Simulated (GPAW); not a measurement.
## Screening of a field by 1T-NiSTe monolayer

Aim: the dipole that a field along the normal induces in 1T-NiSTe monolayer.

Program: GPAW 26.7.0. Level of theory: GPAW, PAW setups; layer in a repeated cell with vacuum, relaxation of atoms and in-plane cell, in the first sound run; inputs show where later runs differ. Results are calculated unless marked as measured.

## Step 1: The structure

The cell holds 3 atoms: 1 Te, 1 Ni and 1 S. Cell: a = 3.565 Å, b = 3.565 Å, c = 18.341 Å, α = 90.0°, β = 90.0°, γ = 120.0°. Vacuum lies along c.

## Step 2: Relaxing the atoms

The atoms are relaxed first, since the surface dipole, and with it the work function, follows the positions of the outer layers.

The input, run.py:

```python
import json
import numpy as np
from ase import Atoms
from ase.filters import FrechetCellFilter
from ase.optimize import BFGS
from gpaw import GPAW, PW

slab = Atoms(
    ['Te', 'Ni', 'S'],
    positions=[
        [1.78250, 1.02913, 8.00000],
        [0.00000, 0.00000, 9.44701],
        [-0.00000, 2.05825, 10.34144]],
    cell=[[3.565, 0.0, 0.0], [-1.7825, 3.08738, 0.0], [0.0, 0.0, 18.3414]],
    pbc=[True, True, True])

slab.calc = GPAW(mode=PW(600), xc='PBE', kpts={'size': (9, 9, 1), 'gamma': True},
                 occupations={'name': 'fermi-dirac', 'width': 0.05}, nbands='160%',
                 convergence={'density': 1e-05}, maxiter=200,
                 symmetry={'tolerance': 1e-3}, txt='slab.txt')
result = {}
# The in-plane cell is free; stress needs a cell that repeats along all three vectors
path = []
opt = BFGS(FrechetCellFilter(slab, mask=[1, 1, 0, 0, 0, 1]), maxstep=0.2)
opt.attach(lambda: path.append((slab.get_potential_energy(), slab.positions.tolist(), slab.get_forces().tolist())))
result['relaxed'] = bool(opt.run(fmax=0.02, steps=45))
result['path'] = path
result['cell'] = slab.cell.tolist()
print('in-plane lattice', slab.cell.cellpar().round(4)[[0, 1, 5]])
energy = slab.get_potential_energy()
fermi = slab.calc.get_fermi_level()
v = slab.calc.get_electrostatic_potential().mean((0, 1)) - fermi
n = slab.calc.get_pseudo_density().mean((0, 1))
L = slab.cell[2, 2]
z = np.arange(len(v)) * L / len(v)
low, high = slab.positions[:, 2].min(), slab.positions[:, 2].max()
below, above = np.interp([low - 5.8, high + 5.8], z, v)
slopes = [np.interp(x, z, np.gradient(v, z)) for x in (low - 5.8, high + 5.8)]
eps = np.array([[slab.calc.get_eigenvalues(k, s) for k in range(len(slab.calc.get_ibz_k_points()))]
                for s in range(slab.calc.get_number_of_spins())]) - fermi
top, bottom = eps[eps < 0].max(), eps[eps > 0].min()
dipole = slab.get_dipole_moment()[2]
print(f'energy {energy:.4f} eV, Fermi level {fermi:.4f} eV, dipole {dipole:.5f} e A')
print(f'potential 5.8 A off the faces, from the Fermi level: lower {below:.4f} eV, upper {above:.4f} eV')
print(f'slope of the potential there: lower {slopes[0]:.5f}, upper {slopes[1]:.5f} eV/A')
print(f'nearest levels on the mesh: {top:.4f} and {bottom:.4f} eV')
print('magnetic moment', round(slab.get_magnetic_moment(), 3))
result.update(energy=energy, fermi=fermi, dipole=dipole, below=below, above=above, slopes=slopes, edges=[top, bottom],
              z=z.tolist(), v=v.tolist(), n=n.tolist(), positions=slab.positions.tolist(),
              forces=slab.get_forces(apply_constraint=False).tolist(), moments=slab.get_magnetic_moments().tolist())
json.dump(result, open('result.json', 'w'))
```

Started as:

```sh
OMP_NUM_THREADS=1 OPENBLAS_NUM_THREADS=1 python run.py
```

What it wrote:

```text
Step          Energy          fmax
BFGS:    0      -14.870536        1.347879
BFGS:    1      -14.916742        1.089657
BFGS:    2      -14.997598        0.169099
BFGS:    3      -14.998884        0.146375
BFGS:    4      -15.000808        0.105333
BFGS:    5      -15.001465        0.076653
BFGS:    6      -15.001895        0.105126
BFGS:    7      -15.002352        0.112804
BFGS:    8      -15.003131        0.096216
BFGS:    9      -15.003844        0.056059
BFGS:   10      -15.004169        0.016488
in-plane lattice [  3.5664   3.5664 120.    ]
energy -14.9964 eV, Fermi level -1.5291 eV, dipole -0.12282 e A
potential 5.8 A off the faces, from the Fermi level: lower 4.8331 eV, upper 5.2941 eV
slope of the potential there: lower -0.10975, upper -0.10984 eV/A
nearest levels on the mesh: -0.0456 and 0.0818 eV
magnetic moment 0.0
```

The job ended after 8.8 min (1 thread of Arm Neoverse V1, shared host; peak memory 0.34 GiB).

This run has no spin polarisation, although Ni can carry a moment.

This step gave:

- dipole along the normal: -0.1228 e·Å
- levels nearest the Fermi level on the mesh: -0.04559, 0.08184 eV from the Fermi level

The electrostatic potential energy of an electron (without an applied field's), less the Fermi level, planar mean by z:

```
z (Å)  electrostatic potential energy of an electron (without an applied field's), less the Fermi level, planar mean (eV)
  0.0                                                                                                                5.07
  0.5                                                                                                                5.01
  1.0                                                                                                                4.96
  1.5                                                                                                                4.90
  2.0                                                                                                                4.85
  2.5                                                                                                                4.79
  3.0                                                                                                                4.74
  3.5                                                                                                                4.68
  4.0                                                                                                                4.63
  4.5                                                                                                                4.57
  5.0                                                                                                                4.49
  5.5                                                                                                                4.38
  6.0                                                                                                                4.08
  6.5                                                                                                                3.08
  7.0                                                                                                              -0.545
  7.5                                                                                                               -11.6
  8.0                                                                                                               -20.6
  8.5                                                                                                               -9.18
  9.0                                                                                                               -6.44
  9.5                                                                                                               -8.74
 10.0                                                                                                               -7.80
 10.5                                                                                                               -14.3
 11.0                                                                                                               -1.75
 11.5                                                                                                                4.08
 12.0                                                                                                                5.38
 12.5                                                                                                                5.62
 13.0                                                                                                                5.63
 13.5                                                                                                                5.59
 14.0                                                                                                                5.54
 14.5                                                                                                                5.49
 15.0                                                                                                                5.43
 15.5                                                                                                                5.38
 16.0                                                                                                                5.32
 16.5                                                                                                                5.27
 17.0                                                                                                                5.21
 17.5                                                                                                                5.16
 18.0                                                                                                                5.10
```

Pseudo valence density, planar mean against z:

z (Å), pseudo valence density, planar mean (e/Å³) and a bar from the least value:
```
     0.00       0.00 
     0.52       0.00 
     1.05       0.00 
     1.40       0.00 
     1.92       0.00 
     2.45       0.00 
     2.97       0.00 
     3.49       0.00 
     3.84       0.00 
     4.37       0.00 
     4.89       0.00 
     5.42       0.00 
     5.94       0.01 
     6.46       0.05 #
     6.81       0.11 ##
     7.34       0.29 #####
     7.86       0.11 ##
     8.38       0.36 ######
     8.91       0.65 ###########
     9.26       1.78 ##############################
     9.78       0.93 ################
    10.31       0.41 #######
    10.83       0.34 ######
    11.35       0.13 ##
    11.70       0.05 #
    12.23       0.01 
    12.75       0.00 
    13.28       0.00 
    13.80       0.00 
    14.32       0.00 
    14.67       0.00 
    15.20       0.00 
    15.72       0.00 
    16.25       0.00 
    16.77       0.00 
    17.12       0.00 
    17.64       0.00 
    18.17       0.00
```

The relaxation lowered the energy of the cell by 0.137 eV (energies extrapolated to zero smearing; the optimiser's log prints free energies). The largest force left on a free atom is 0.016 eV/Å.

## Step 3: The slab's potential

The work function is the vacuum plateau of the electrostatic potential less the Fermi level; a dipole layer lets the two faces have plateaus of their own.

This step: GPAW, PAW setups; slab in vacuum (GPAW 26.7.0).

The cell differs from the one that the last finished run ended in (c 18.341 → 18.542 Å).

Changes to run.py since step 2:

```diff
@@ -3,4 +3,2 @@
 from ase import Atoms
-from ase.filters import FrechetCellFilter
-from ase.optimize import BFGS
 from gpaw import GPAW, PW
@@ -10,21 +8,14 @@
     positions=[
-        [1.78250, 1.02913, 8.00000],
-        [0.00000, 0.00000, 9.44701],
-        [-0.00000, 2.05825, 10.34144]],
-    cell=[[3.565, 0.0, 0.0], [-1.7825, 3.08738, 0.0], [0.0, 0.0, 18.3414]],
-    pbc=[True, True, True])
+        [1.78318, 1.02952, 8.00000],
+        [-0.00000, -0.00000, 9.45965],
+        [-0.00000, 2.05903, 10.54173]],
+    cell=[[3.56635, -0.0, 0.0], [-1.78318, 3.08855, 0.0], [0.0, 0.0, 18.5417]],
+    pbc=[True, True, False])
 
-slab.calc = GPAW(mode=PW(600), xc='PBE', kpts={'size': (9, 9, 1), 'gamma': True},
+slab.calc = GPAW(mode=PW(400), xc='PBE', kpts={'size': (9, 9, 1), 'gamma': True},
                  occupations={'name': 'fermi-dirac', 'width': 0.05}, nbands='160%',
                  convergence={'density': 1e-05}, maxiter=200,
+                 poissonsolver={'dipolelayer': 'xy'},
                  symmetry={'tolerance': 1e-3}, txt='slab.txt')
 result = {}
-# The in-plane cell is free; stress needs a cell that repeats along all three vectors
-path = []
-opt = BFGS(FrechetCellFilter(slab, mask=[1, 1, 0, 0, 0, 1]), maxstep=0.2)
-opt.attach(lambda: path.append((slab.get_potential_energy(), slab.positions.tolist(), slab.get_forces().tolist())))
-result['relaxed'] = bool(opt.run(fmax=0.02, steps=45))
-result['path'] = path
-result['cell'] = slab.cell.tolist()
-print('in-plane lattice', slab.cell.cellpar().round(4)[[0, 1, 5]])
 energy = slab.get_potential_energy()
```

What it wrote:

```text
energy -14.9308 eV, Fermi level -1.5830 eV, dipole -0.08929 e A
potential 5.8 A off the faces, from the Fermi level: lower 4.3555 eV, upper 5.8179 eV
slope of the potential there: lower -0.00016, upper -0.00023 eV/A
nearest levels on the mesh: -0.0453 and 0.0812 eV
magnetic moment 0.0
```

It took 33 s on 1 thread; peak memory 0.2 GiB.

Numbers from this step:

| Property | Result |
| --- | --- |
| dipole along the normal | -0.08929 e·Å |
| levels nearest the Fermi level on the mesh | -0.04530, 0.08117 eV from the Fermi level |
| upper work function | 5.818 eV |
| lower work function | 4.355 eV |

The electrostatic potential energy of an electron (without an applied field's), less the Fermi level, planar mean by z:

```
z (Å)  electrostatic potential energy of an electron (without an applied field's), less the Fermi level, planar mean (eV)
    0                                                                                                                5.09
    1                                                                                                                4.36
    2                                                                                                                4.36
    3                                                                                                                4.36
    4                                                                                                                4.35
    5                                                                                                                4.33
    6                                                                                                                4.07
    7                                                                                                               0.277
    8                                                                                                               -20.8
    9                                                                                                               -6.05
   10                                                                                                               -7.24
   11                                                                                                               -3.40
   12                                                                                                                5.36
   13                                                                                                                5.79
   14                                                                                                                5.82
   15                                                                                                                5.82
   16                                                                                                                5.82
   17                                                                                                                5.82
   18                                                                                                                5.82
```

The pseudo valence density, planar mean by z:

```
z (Å)  pseudo valence density, planar mean (e/Å³)
 0.00                                           0
 0.62                                           0
 1.24                                           0
 1.85                                           0
 2.47                                           0
 3.09                                      7.2e-6
 3.71                                      2.8e-5
 4.33                                      1.4e-4
 5.15                                     0.00115
 5.77                                     0.00595
 6.39                                      0.0317
 7.00                                       0.149
 7.62                                       0.269
 8.24                                       0.235
 8.86                                       0.483
 9.48                                        1.99
10.09                                       0.544
10.71                                       0.341
11.33                                       0.168
11.95                                      0.0278
12.57                                     0.00404
13.19                                      6.3e-4
14.01                                      5.7e-5
14.63                                      1.1e-5
15.25                                           0
15.86                                           0
16.48                                           0
17.10                                           0
17.72                                           0
18.34                                           0
```

The potential is flat to 2.3e-4 eV/Å where it is read, so the vacuum is wide enough.

## Step 4: In a field

A uniform field along the normal polarises the slab; the atoms stay fixed, so this is the electronic response alone.

Changes to run.py since step 3:

```diff
@@ -4,2 +4,3 @@
 from gpaw import GPAW, PW
+from gpaw.external import ConstantElectricField
 
@@ -18,2 +19,3 @@
                  poissonsolver={'dipolelayer': 'xy'},
+                 external=ConstantElectricField(-0.2, [0, 0, 1]),
                  symmetry={'tolerance': 1e-3}, txt='slab.txt')
```

What it wrote:

```text
energy -14.9549 eV, Fermi level -1.5543 eV, dipole -0.15040 e A
potential 5.8 A off the faces, from the Fermi level: lower 3.8108 eV, upper 6.2822 eV
slope of the potential there: lower -0.00027, upper -0.00033 eV/A
nearest levels on the mesh: -0.0469 and 0.0831 eV
magnetic moment 0.0
```

The job ended after 2.3 min (1 thread; peak memory 0.27 GiB).

This step gave:

- dipole along the normal: -0.1504 e·Å
- levels nearest the Fermi level on the mesh: -0.04694, 0.08308 eV from the Fermi level
- potential below the slab, the applied field's own ramp left out: 3.811 eV from the Fermi level
- potential above the slab, the applied field's own ramp left out: 6.282 eV from the Fermi level

The electrostatic potential energy of an electron (without an applied field's), less the Fermi level, planar mean by z:

z (Å), electrostatic potential energy of an electron (without an applied field's), less the Fermi level, planar mean (eV) and a bar from the least value:
```
        0        5.0 #############################
        1        3.8 ###########################
        2        3.8 ###########################
        3        3.8 ###########################
        4        3.8 ###########################
        5        3.8 ###########################
        6        3.5 ###########################
        7       -0.2 #######################
        8      -21.1 
        9       -6.1 ################
       10       -7.1 ###############
       11       -3.1 ####################
       12        5.8 #############################
       13        6.3 ##############################
       14        6.3 ##############################
       15        6.3 ##############################
       16        6.3 ##############################
       17        6.3 ##############################
       18        6.3 ##############################
```

The dipole is now -0.150 e Å, against -0.089 in the run without a field.

(Part 1 of 2 ends here.)

[Logs are printed without paths, hosts, clocks, repeated set-up lines and the standing remarks that a program may print on its own settings, such as how far it seeks lower states.]

[Hosts, paths, dates, database ids (printed as entryN), source tags and the programs' standing remarks are cut or masked in the printed files.]
